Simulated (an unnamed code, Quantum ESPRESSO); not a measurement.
## Equation of state of rock salt TaC

How stiff is rock salt TaC under hydrostatic load? Each row relaxes cell and atoms at a set pressure. The phase is followed to these pressures whether or not it stays the stable one.

Calculated with the unnamed code, PBEsol, PAW files of the set soft_1, cutoff 600 eV, Fermi–Dirac smearing 0.05 eV, k-mesh 17×17×17, no spin polarisation, no spin-orbit coupling.

Reference cell, relaxed at zero pressure with PBEsol (Fm-3m): a = 3.1394 Å, b = 3.1394 Å, c = 3.1394 Å, α = 60.00°, β = 60.00°, γ = 60.00°.

```
atom       x       y       z
  Ta  0.0000  0.0000  0.0000
   C  0.5000  0.5000  0.5000
```

| V (Å³/atom) | V/V0 | P (GPa) | E − E0 (meV/atom) |
| --- | --- | --- | --- |
| 11.0701 | 1.0120 | −4.000 | 1.7 |
| 10.7862 | 0.9860 | 4.999 | 2.4 |
| 10.6437 | 0.9730 | 9.991 | 9.0 |
| 10.5099 | 0.9608 | 14.999 | 19.4 |
| 10.1535 | 0.9282 | 30.001 | 69.0 |

V0 = 10.9392 Å³ an atom, where the residual pressure P0 is −0.001 GPa. **Question.** Fit the Birch–Murnaghan law and give the pressure and the energy at V = 10.3842 Å³ an atom, a row left out above.

With the Eulerian strain f = ½[(V0/V)^(2/3) − 1] and F = (P − P0)/[3f(1 + 2f)^(5/2)], the third-order law is the line F = B0 + (3/2) B0 (B′ − 4) f.

```csv
f,F (GPa)
0.02547,346.75
0.01352,345.83
0.00921,345.43
0.00472,345.12
−0.00395,344.28
```

A straight line through the 5 rows: the means are 0.009794 for f and 345.48 for F, Σ(Δx)² = 0.0004746 and ΣΔxΔy = 0.03956, so the slope is 0.03956/0.0004746 = 83.356 and the intercept 345.48 − (83.356)(0.009794) = 344.67.

Hence B0 = 344.7 GPa and B′ = 4 + (83.4)/(1.5 × 344.7) = 4.16. For the withheld volume f = 0.01766, F = 346.14 GPa and P = 20.00 GPa. The run itself gives 20.00 GPa, so the estimate misses by 0.00 GPa, a rounding's worth.

Integrating the same law gives E − E0 = (9/2) B0 V0 f²[1 + (B′ − 4) f] + P0(V0 − V), with 1 GPa Å³ = 6.2415 meV: 33.1 meV an atom. The run itself gives 33.1 meV, so the estimate misses by 0.0 meV, a rounding's worth.

The same fit over all rows at other levels or in other programs gives B0 = 345 GPa with PBEsol (Quantum ESPRESSO, GBRV).

Wall times in the study that this comes from, which may hold more runs than are used here (cell relaxation, PBEsol, TaC, 2 atoms, k-mesh 17×17×17), on shared hosts:

| program | cutoff | hardware | runs | wall time |
| --- | --- | --- | --- | --- |
| unnamed code | 600 eV | 4 threads of Arm Neoverse V1 | 8 | 4.2 to 8.3 s each |

[Logs are printed without paths, hosts, clocks, repeated set-up lines and the standing remarks that a program may print on its own settings, such as how far it seeks lower states.]

[This study's Quantum ESPRESSO runs used version 7.5.]
